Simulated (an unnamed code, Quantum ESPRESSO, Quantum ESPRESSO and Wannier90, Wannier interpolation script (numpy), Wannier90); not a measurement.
## 1T NiSe2 monolayer: spin Hall conductivity from Wannier functions

Wanted: a Wannier model of 1T NiSe2 monolayer with spin–orbit coupling and its spin Hall conductivity.

Main program and level: Quantum ESPRESSO and Wannier90; PBE, plane waves, spinors with spin–orbit coupling; Wannier interpolation.

## Step 1: The starting structure

The cell holds 3 atoms: 1 Ni and 2 Se. Its edges and angles: a = 3.348 Å, b = 3.348 Å, c = 15.820 Å, α = 90.0°, β = 90.0°, γ = 120.0°. own sheet built from covalent radii, 13 A of vacuum; start for a relaxation. Vacuum lies along c.

 

## Step 2: Coarse relaxation

The built sheet is only a guess, so atoms and in-plane cell are relaxed first, cheaply: no spin–orbit coupling and a coarse mesh. The height of the cell is held.

input.yaml

```yaml
crystal:
  lattice:
    - [3.34768, 0.0, 0.0]
    - [-1.67384, 2.899176, 0.0]
    - [0.0, 0.0, 15.82]
  atoms:
    - { symbol: Ni, position: [0.0, 0.0, 0.5] }
    - { symbol: Se, position: [0.33333333, 0.66666667, 0.58899497] }
    - { symbol: Se, position: [0.66666667, 0.33333333, 0.41100503] }
kpoints:
  mp_grid: { grid: [6, 6, 1] }
scf:
  occupations: { method: fermi_dirac, width: 0.05 }
  max_iter: 100
hamiltonian:
  xc: pbe
relax:
  adjacent_minimum: "off"
  f_tol: 0.05
  max_steps: 40
  cell: { fix: [c, alpha, beta] }
```

The run is started by

```bash
dft run input.yaml --threads 4 --pin off --max-ram 10240MiB --backend cpu --events-out ev --progress --plain --runs-dir out
```

Numbers of over 12 decimals in the logs are rounded to 6 here.

What it wrote:

```text
Engine: dft, aarch64-unknown-linux-gnu
Pseudopotentials: kind: paw
Pseudopotential: Ni, paw, valence charge 18, recommended cutoff 420 eV (normal), Ni.paw
Pseudopotential: Se, paw, valence charge 16, recommended cutoff 420 eV (normal), Se.paw
Functional definition: PBE
  parameter kappa = 0.804
  parameter beta = 0.066725
  exchange = pbe_x(kappa = kappa, mu = beta*pi^2/3)
[...]
F+E_penalty+E_count = -16778.59165756 eV   max|allowed force component| = 8.823e-3 eV/Å   (the final SCF, on the basis selected at the relaxed cell)
  cell:  # Å, volume = 172.1437 Å³
    - [3.544680, 0.0, 0]
    - [-1.772340, 3.069783, 0]
    - [0, 0, 15.82]
  atoms:
    - { symbol: Ni, position: [0, 0, 0.500000] }
    - { symbol: Se, position: [0.333333, 0.666667, 0.578113] }
    - { symbol: Se, position: [0.666667, 0.333333, 0.421887] }
[key lines of the parts left out:]
SCF converged after 8 iterations
Free energy (F): -16778.591658 eV
Fermi energy:    0.386775 eV
P = ⅓ Tr σ = 0.0054 GPa (0.054 kbar)
```

Wall time 4.7 s (4 threads of Arm Neoverse V2, shared host); peak memory 0.46 GiB.

The steps of the relaxation:

| step | energy less that of the first step (eV) | largest force component (eV/Å) | pressure (GPa) | volume (Å³) |
| --- | --- | --- | --- | --- |
| 1 | 0.0000 | 0.3086 | 0.59 | 153.54 |
| 2 | -0.1390 | 0.2820 | 0.15 | 164.43 |
| 3 | -0.1191 | 0.4686 | -0.01 | 180.33 |
| 4 | -0.1764 | 0.0215 | 0.01 | 171.35 |
| 5* | -0.1782 | 0.0228 | 0.03 | 171.35 |
| 6 | -0.1784 | 0.0088 | 0.01 | 172.14 |
| 7* | -0.1784 | 0.0088 | 0.01 | 172.14 |

Relaxation steps marked * repeat the geometry before them on a plane-wave basis chosen anew for their cell, so energy and pressure can jump there. Relaxation step 3 was tried and not accepted.

Forces are held to the 12 operations that the run works with; a distortion that breaks them can't arise in this run.

| cell as run | before | after | change |
| --- | --- | --- | --- |
| a (Å) | 3.348 | 3.545 | +5.9 % |
| b (Å) | 3.348 | 3.545 | +5.9 % |

The atoms that moved most (Å, along periodic axes as changes of fractional coordinates times the final cell, across vacuum about the mean position):

| atom | dx | dy | dz | length |
| --- | --- | --- | --- | --- |
| Se2 | 0.000 | 0.000 | -0.172 | 0.172 |
| Se3 | 0.000 | 0.000 | 0.172 | 0.172 |

Final coordinates:

```xyz
3
Lattice="3.5447 0.0000 0.0000 -1.7723 3.0698 0.0000 0.0000 0.0000 15.8200" Properties=species:S:1:pos:R:3
Ni    0.0000    0.0000    7.9100
Se    0.0000    2.0465    9.1457
Se    1.7723    1.0233    6.6743
```

## Step 3: Relaxation

A finer mesh and a tighter force limit finish the relaxation; a new start also renews the basis for the changed cell.

input.yaml

```yaml
crystal:
  lattice:
    - [3.5446802136, 0.0, 0.0]
    - [-1.7723401068, 3.0697831132, 0.0]
    - [0.0, 0.0, 15.82]
  atoms:
    - { symbol: Ni, position: [0.0, 0.0, 0.5] }
    - { symbol: Se, position: [0.3333333333, 0.6666666667, 0.5781127131] }
    - { symbol: Se, position: [0.6666666667, 0.3333333333, 0.4218872869] }
kpoints:
  mp_grid: { grid: [8, 8, 1] }
scf:
  occupations: { method: fermi_dirac, width: 0.05 }
  max_iter: 100
hamiltonian:
  xc: pbe
relax:
  adjacent_minimum: "off"
  f_tol: 0.01
  max_steps: 60
  cell: { fix: [c, alpha, beta] }
```

What it wrote:

```text
[...]
Crystal: 3 atoms, lattice volume = 172.144 Å³
Basis set: ecut = 420 eV, 3287 PW (Γ), exchange–correlation on 48×48×216 points (8 copies of the dense FFT grid, shifted against one another)
Bands: 30, of which v1, the nominal top of the filled ones, is band 25 counted from 1 (24 counted from 0)
Symmetry: 12 space group operations
[...]
k-points: 10 of 64
[...]
-0.000000       0.000000      -0.006930
  P = ⅓ Tr σ = -0.0086 GPa (-0.086 kbar)
--- Relaxed structure (3 steps of the walk, 3 accepted, 1 SCFs on fresh bases) ---
[...]
cell:  # Å, volume = 171.3238 Å³
    - [3.536229, 0.0, 0]
    - [-1.768114, 3.062464, 0]
    - [0, 0, 15.82]
  atoms:
    - { symbol: Ni, position: [0, 0, 0.500000] }
    - { symbol: Se, position: [0.333333, 0.666667, 0.578559] }
    - { symbol: Se, position: [0.666667, 0.333333, 0.421441] }
[key lines of the parts left out:]
SCF converged after 6 iterations
Free energy (F): -16778.617711 eV
Fermi energy:    0.354056 eV
```

It took 2.8 s on 4 threads; peak memory 0.47 GiB; 9.4 s of CPU time.

Relaxation path:

| step | energy less that of the first step (eV) | largest force component (eV/Å) | pressure (GPa) | volume (Å³) |
| --- | --- | --- | --- | --- |
| 1 | 0.0000 | 0.0251 | -0.04 | 172.14 |
| 2 | -0.0004 | 0.0133 | -0.03 | 171.35 |
| 3 | -0.0004 | 0.0031 | -0.01 | 171.32 |
| 4* | -0.0004 | 0.0031 | -0.01 | 171.32 |

Relaxation steps marked * repeat the geometry before them on a plane-wave basis chosen anew for their cell, so energy and pressure can jump there.

Forces are held to the 12 operations that the run works with; a distortion that breaks them can't arise in this run.

| cell as run | before | after | change |
| --- | --- | --- | --- |
| a (Å) | 3.545 | 3.536 | -0.2 % |
| b (Å) | 3.545 | 3.536 | -0.2 % |

Final coordinates:

```xyz
3
Lattice="3.5362 0.0000 0.0000 -1.7681 3.0625 0.0000 0.0000 0.0000 15.8200" Properties=species:S:1:pos:R:3
Ni    0.0000    0.0000    7.9100
Se    0.0000    2.0416    9.1528
Se    1.7681    1.0208    6.6672
```

The relaxations use PAW potentials, the runs below norm-conserving ones.

## Step 4: The state with spin–orbit coupling

Without spin–orbit coupling the spin Hall conductivity of a non-magnetic crystal vanishes, so the run uses two-component states. It also sets the energy scale for the windows of the Wannier step.

scf.in

```
&control
  calculation = 'scf', prefix = 'w', outdir = './tmp', pseudo_dir = './pseudo'
/
&system
  ibrav = 0, nat = 3, ntyp = 2
  ecutwfc = 83
  occupations = 'smearing', smearing = 'fd', degauss = 0.003675
  nbnd = 59
  noncolin = .true., lspinorb = .true.
/
&electrons
  conv_thr = 1e-09, mixing_beta = 0.4, mixing_mode = 'plain', electron_maxstep = 100
/
CELL_PARAMETERS angstrom
 3.53622873 0.00000000 -0.00000000
 -1.76811437 3.06246392 0.00000000
 -0.00000000 0.00000000 15.82000000
ATOMIC_SPECIES
 Ni 1.0 Ni.upf
 Se 1.0 Se.upf
ATOMIC_POSITIONS crystal
 Ni 0.00000000 0.00000000 0.50000000
 Se 0.33333333 0.66666667 0.57855926
 Se 0.66666667 0.33333333 0.42144074
K_POINTS automatic
 7 7 1 0 0 0
```

The run is started by

```bash
OMP_NUM_THREADS=1 mpirun -n 4 pw.x -nk 4 -in scf.in > scf.out
```

What it wrote:

```text
[excerpt: banner, timings and solver notes left out]
Program PWSCF v.7.5 starts
     bravais-lattice index     =            0
     lattice parameter (alat)  =       6.6825  a.u.
     unit-cell volume          =    1156.1506 (a.u.)^3
     number of atoms/cell      =            3
     number of atomic types    =            2
     number of electrons       =        50.00
     number of Kohn-Sham states=           59
     kinetic-energy cutoff     =      83.0000  Ry
     charge density cutoff     =     332.0000  Ry
     scf convergence threshold =      1.0E-09
     mixing beta               =       0.4000
     number of iterations used =            8  plain     mixing
     Exchange-correlation= PBE
                           (   1   4   3   4   0   0   0)
     Non magnetic calculation with spin-orbit
     celldm(1)=   6.682504  celldm(2)=   0.000000  celldm(3)=   0.000000
     celldm(4)=   0.000000  celldm(5)=   0.000000  celldm(6)=   0.000000
     crystal axes: (cart. coord. in units of alat)
               a(1) = (   1.000000   0.000000  -0.000000 )
               a(2) = (  -0.500000   0.866025   0.000000 )
               a(3) = (  -0.000000   0.000000   4.473693 )
     reciprocal axes: (cart. coord. in units 2 pi/alat)
               b(1) = (  1.000000  0.577350  0.000000 )
               b(2) = ( -0.000000  1.154701 -0.000000 )
               b(3) = (  0.000000  0.000000  0.223529 )
     PseudoPot. # 1 for Ni read from file:
     ./pseudo/Ni.upf
     Pseudo is Norm-conserving + core correction, Zval = 18.0
     Generated using ONCVPSP code by D. R. Hamann
     PseudoPot. # 2 for Se read from file:
     ./pseudo/Se.upf
     Pseudo is Norm-conserving + core correction, Zval = 16.0
     Generated using ONCVPSP code by D. R. Hamann
     atomic species   valence    mass     pseudopotential
     Ni               18.00     1.00000     Ni( 1.00)
     Se               16.00     1.00000     Se( 1.00)
     12 Sym. Ops., with inversion, found
   Cartesian axes
     site n.     atom                  positions (alat units)
         1        Ni     tau(   1) = (   0.0000000   0.0000000   2.2368463  )
         2        Se     tau(   2) = (  -0.0000000   0.5773503   2.5882962  )
         3        Se     tau(   3) = (   0.5000000   0.2886751   1.8853963  )
     number of k points=     8  Fermi-Dirac smearing, width (Ry)=  0.0037
                       cart. coord. in units 2pi/alat
        k(    1) = (   0.0000000   0.0000000   0.0000000), wk =   0.0204082
[... cut ...]
    -4.9368  -4.9368  -4.3145  -4.3145  -3.4312  -3.4312  -3.1023  -3.1023
    -2.7589  -2.7589  -1.6724  -1.6724  -1.5451  -1.5451  -1.2731  -1.2731
    -0.5946  -0.5946   0.9385   0.9385   1.4481   1.4481   5.9805   5.9805
     6.7903   6.7905   7.1359
          k = 0.1429 0.5774 0.0000 ( 14758 PWs)   bands (ev):
  -103.5212-103.5212 -65.3705 -65.3705 -63.1854 -63.1854 -63.1574 -63.1574
   -48.0762 -48.0762 -48.0761 -48.0761 -48.0586 -48.0586 -48.0584 -48.0584
   -47.1858 -47.1858 -47.1856 -47.1856 -47.1713 -47.1713 -47.1710 -47.1710
   -47.1628 -47.1628 -47.1625 -47.1625 -12.5264 -12.5264 -12.2075 -12.2075
    -5.5457  -5.5457  -4.3341  -4.3341  -3.3339  -3.3339  -3.1645  -3.1645
    -2.6445  -2.6445  -1.9250  -1.9250  -1.7047  -1.7047  -1.3031  -1.3031
    -1.1249  -1.1249   1.1685   1.1685   1.3637   1.3637   5.7197   5.7197
     7.5531   7.5532   7.8198
          k = 0.2857 0.4949 0.0000 ( 14732 PWs)   bands (ev):
  -103.5212-103.5212 -65.3705 -65.3705 -63.1854 -63.1854 -63.1573 -63.1573
   -48.0762 -48.0762 -48.0761 -48.0761 -48.0586 -48.0586 -48.0584 -48.0584
   -47.1857 -47.1857 -47.1856 -47.1856 -47.1714 -47.1714 -47.1710 -47.1710
   -47.1627 -47.1627 -47.1625 -47.1625 -12.4816 -12.4816 -12.1438 -12.1438
    -5.0605  -5.0605  -4.5338  -4.5338  -4.1033  -4.1033  -2.8939  -2.8939
    -2.7405  -2.7405  -2.1818  -2.1818  -1.7268  -1.7268  -1.2782  -1.2782
    -0.9442  -0.9442   0.7519   0.7519   1.2509   1.2509   6.5735   6.5735
     7.3774   7.3774   8.7823
     the Fermi energy is     0.6194 ev
!    total energy              =    -820.44071506 Ry
     estimated scf accuracy    <          6.5E-10 Ry
     smearing contrib. (-TS)   =      -0.00041361 Ry
     internal energy E=F+TS    =    -820.44030145 Ry
     The total energy is F=E-TS. E is the sum of the following terms:
     one-electron contribution =   -2805.47848467 Ry
     hartree contribution      =    1398.71663574 Ry
     xc contribution           =    -139.57619852 Ry
     ewald contribution        =     725.89774600 Ry
     convergence has been achieved in  11 iterations
     XML data file, charge density, pseudopotentials, collected wavefunctions
     Called by init_run:
     Called by electrons:
     Called by c_bands:
     Called by *egterg:
     Called by h_psi:
     General routines
     Parallel routines
=------------------------------------------------------------------------------=
   JOB DONE.
=------------------------------------------------------------------------------=
=------------------------------------------------------------------------------=
   JOB DONE.
=------------------------------------------------------------------------------=
```

This step gave:

| Quantity | Value |
| --- | --- |
| Fermi energy | 0.6194 eV |

The run, held to time reversal, converged; its Fermi energy lies at 0.62 eV on this program's zero.

## Step 5: Reference path

A path that lies mostly off the mesh serves as the test of the interpolation.

bands.in

```
&control
  calculation = 'bands', prefix = 'w', outdir = './tmp', pseudo_dir = './pseudo', verbosity = 'low'
/
&system
  ibrav = 0, nat = 3, ntyp = 2
  ecutwfc = 83
  occupations = 'smearing', smearing = 'fd', degauss = 0.003675
  nbnd = 59
  noncolin = .true., lspinorb = .true.
/
&electrons
  conv_thr = 1e-09, mixing_beta = 0.4, mixing_mode = 'plain', electron_maxstep = 100, diago_full_acc = .true.
/
CELL_PARAMETERS angstrom
 3.53622873 0.00000000 -0.00000000
 -1.76811437 3.06246392 0.00000000
 -0.00000000 0.00000000 15.82000000
ATOMIC_SPECIES
 Ni 1.0 Ni.upf
 Se 1.0 Se.upf
ATOMIC_POSITIONS crystal
 Ni 0.00000000 0.00000000 0.50000000
 Se 0.33333333 0.66666667 0.57855926
 Se 0.66666667 0.33333333 0.42144074
K_POINTS crystal_b
4
 0.00000000 0.00000000 0.00000000 10
 0.50000000 0.00000000 -0.00000000 10
 0.33333333 0.33333333 0.00000000 10
 0.00000000 0.00000000 0.00000000 10
```

The run is started by

```bash
OMP_NUM_THREADS=1 mpirun -n 4 pw.x -nk 4 -in bands.in > bands.out
```

What it wrote:

```text
[excerpt: banner, timings and solver notes left out]
[banner, memory and clock lines left out]
     bravais-lattice index     =            0
     lattice parameter (alat)  =       6.6825  a.u.
     unit-cell volume          =    1156.1506 (a.u.)^3
     number of atoms/cell      =            3
     number of atomic types    =            2
     number of electrons       =        50.00
     number of Kohn-Sham states=           59
     kinetic-energy cutoff     =      83.0000  Ry
     charge density cutoff     =     332.0000  Ry
     Exchange-correlation= PBE
[...]
-48.0773 -48.0773 -48.0765 -48.0765 -48.0597 -48.0597 -48.0580 -48.0580
   -47.1869 -47.1869 -47.1866 -47.1866 -47.1725 -47.1725 -47.1699 -47.1699
   -47.1640 -47.1640 -47.1627 -47.1627 -14.3668 -14.3668 -12.4326 -12.4326
    -4.5675  -4.5675  -3.6384  -3.6384  -3.6152  -3.6152  -1.9710  -1.9710
    -1.9438  -1.9438  -1.1079  -1.1079  -0.4979  -0.4979   0.3278   0.3278
     0.6175   0.6175   1.9077   1.9077   2.0920   2.0920   4.7110   4.7110
     5.2620   5.2620   5.9249
     XML data file, pseudopotentials, collected wavefunctions
```

## Step 6: States on the Wannier mesh

This interface needs every point of a uniform mesh, without symmetry, and many empty states for the outer window.

nscf.in

```
&control
  calculation = 'nscf', prefix = 'w', outdir = './tmp', pseudo_dir = './pseudo', verbosity = 'low'
/
&system
  ibrav = 0, nat = 3, ntyp = 2
  ecutwfc = 83
  occupations = 'smearing', smearing = 'fd', degauss = 0.003675
  nbnd = 122
  noncolin = .true., lspinorb = .true.
  nosym = .true., noinv = .true.
/
&electrons
  conv_thr = 1e-09, mixing_beta = 0.4, mixing_mode = 'plain', electron_maxstep = 100, diago_full_acc = .true.
/
CELL_PARAMETERS angstrom
 3.53622873 0.00000000 -0.00000000
 -1.76811437 3.06246392 0.00000000
 -0.00000000 0.00000000 15.82000000
ATOMIC_SPECIES
 Ni 1.0 Ni.upf
 Se 1.0 Se.upf
ATOMIC_POSITIONS crystal
 Ni 0.00000000 0.00000000 0.50000000
 Se 0.33333333 0.66666667 0.57855926
 Se 0.66666667 0.33333333 0.42144074
K_POINTS crystal
25
 0.0000000000 0.0000000000 0.0000000000 0.04000000
 0.0000000000 0.2000000000 0.0000000000 0.04000000
 0.0000000000 0.4000000000 0.0000000000 0.04000000
 ... (the rest of the uniform mesh)
```

The run is started by

```bash
OMP_NUM_THREADS=1 mpirun -n 4 pw.x -nk 4 -in nscf.in > nscf.out
```

What it wrote:

```text
[excerpt: banner, timings and solver notes left out]
[banner, memory and clock lines left out]
     bravais-lattice index     =            0
     lattice parameter (alat)  =       6.6825  a.u.
     unit-cell volume          =    1156.1506 (a.u.)^3
     number of atoms/cell      =            3
     number of atomic types    =            2
     number of electrons       =        50.00
     number of Kohn-Sham states=          122
     kinetic-energy cutoff     =      83.0000  Ry
     charge density cutoff     =     332.0000  Ry
[...]
14.6192  14.6192  15.0393  15.0393  15.5063  15.5063  16.0592  16.0592
    16.5453  16.5453  16.9816  16.9816  17.1331  17.1331  17.9997  17.9997
    18.5165  18.5165  18.6077  18.6077  19.0010  19.0010  19.3408  19.3408
    20.0072  20.0072  20.5683  20.5683  20.6610  20.6610  21.5169  21.5169
    22.3749  22.3749
     the Fermi energy is     0.5499 ev
     (compare with:     0.6194 eV, computed in scf)
     XML data file, pseudopotentials, collected wavefunctions
```

## Step 7: The interface to Wannier90

Overlaps between neighbouring points give spreads and the position operator; the spin matrices serve the spin current.

pw2wan.in

```
&inputpp
  outdir = './tmp', prefix = 'w', seedname = 'w'
  write_mmn = .true., write_amn = .true., write_spn = .true., spn_formatted = .true.
/
```

The run is started by

```bash
OMP_NUM_THREADS=1 mpirun -n 4 pw2wannier90.x -in pw2wan.in > pw2wannier90.out
```

What it wrote:

```text
[excerpt: banner, timings and solver notes left out]
[banner, memory and clock lines left out]
     Reading nscf_save data
     ./tmp/w.save/
     IMPORTANT: XC functional enforced from input :
     Exchange-correlation= PBE
                           (   1   4   3   4   0   0   0)
     Any further DFT definition will be discarded
     Please, verify this is what you really want
     Reading collected, re-writing distributed wavefunctions
      Spin CASE ( non-collinear )
  Wannier mode is: standalone
  -----------------
  *** Reading nnkp
  -----------------
[...]
0.000000    0.000000    2.236846  2  1  1    1.000000
[... cut ...]
  *** Compute  A projections
  Number of local k points =       25
  AMN calculated
  ---------------
  *** Compute  M
  ---------------
  Number of local k points =       25
  MMN calculated
  ------------------
  *** Compute  Spin
  ------------------
  Number of local k points =       25
  SPIN calculated
  *** Orbital terms are not computed
  *** SHC terms are not computed
  ----------------
  *** Write bands
  ----------------
  *** Plot info is not printed
  *** Parity info is not printed
  ------------
  *** Stop pp
  ------------
     Internal routines:
     Internal routines:
```

(Continued in part 2 of 2.)

[Logs and program files are shortened in this print: banners, set-up blocks, solver, clock and traceback lines can be left out without a mark of their own.]

[Logs are printed without paths, hosts, clocks, repeated set-up lines and the standing remarks that a program may print on its own settings, such as how far it seeks lower states.]

[Hosts, paths, dates, database ids (printed as entryN), source tags and the programs' standing remarks are cut or masked in the printed files.]

[Where a cell is said to come from a database of computed structures, the database is the Materials Project.]

[Lattice constants of own cells that a recipe calls measured were typed without a cited source.]
